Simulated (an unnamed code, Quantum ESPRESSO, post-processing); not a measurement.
### Ballistic transmission: CO in line between two C chains

The cell holds 14 atoms: 13 C and 1 O. Cell: a = 7.500 Å, b = 7.500 Å, c = 17.690 Å, α = 90.0°, β = 90.0°, γ = 90.0°. Regions: left lead, 6 atoms (6 C); channel, 2 atoms (1 C and 1 O); right lead, 6 atoms (6 C). Vacuum lies along a and b. The structure is stacked along c, and the current runs across the ab planes.

```
method                          : plane-wave DFT, PBE, GBRV ultrasoft pseudopotentials (and 3 further levels or steps)
program                         : Quantum ESPRESSO 7.5, the unnamed code and post-processing
settings of one run             : cutoff 34 Ry, smearing, Marzari-Vanderbilt smearing, smearing width 0.01 Ry, SCF threshold 1.00e-7 Ry, gbrv-pbe-1.5 potentials, 1×1×3 k-mesh, mpi ranks 2, pools 1, omp threads 1
notes                           : The geometry is as built, not relaxed, and the leads are short.
conductance by pwcond, in doubt : 1.73 G₀
conductance by unnamed          : 1.60 G₀
```

pwcond (PBE, GBRV ultrasoft) gives 1.73 G₀ and the unnamed code (PAW) 1.60 G₀ a cell at the Fermi level; the pwcond value is in doubt, since its lead loses channels near the Fermi level. No independent third code was run.

Measured cost of this study's runs, whether or not they are used above (PBE, C13O, 14 atoms), on shared hosts:

| program | run | k-mesh | cutoff | hardware | wall time |
| --- | --- | --- | --- | --- | --- |
| unnamed code | SCF and transmission | 1×1×4 | 420 eV | 2 threads of Arm Neoverse N1 | 39 s |

Each time is that of one step. Some steps read the files of earlier runs, which need not all be listed here.

[Logs are printed without paths, hosts, clocks, repeated set-up lines and the standing remarks that a program may print on its own settings, such as how far it seeks lower states.]

[Hosts, paths, dates, database ids (printed as entryN), source tags and the programs' standing remarks are cut or masked in the printed files.]

[Maps of the electrostatic potential energy from the unnamed code leave out the sawtooth potential of an applied field or a dipole correction, so their vacuum need not be flat; planar profiles and work functions include it.]
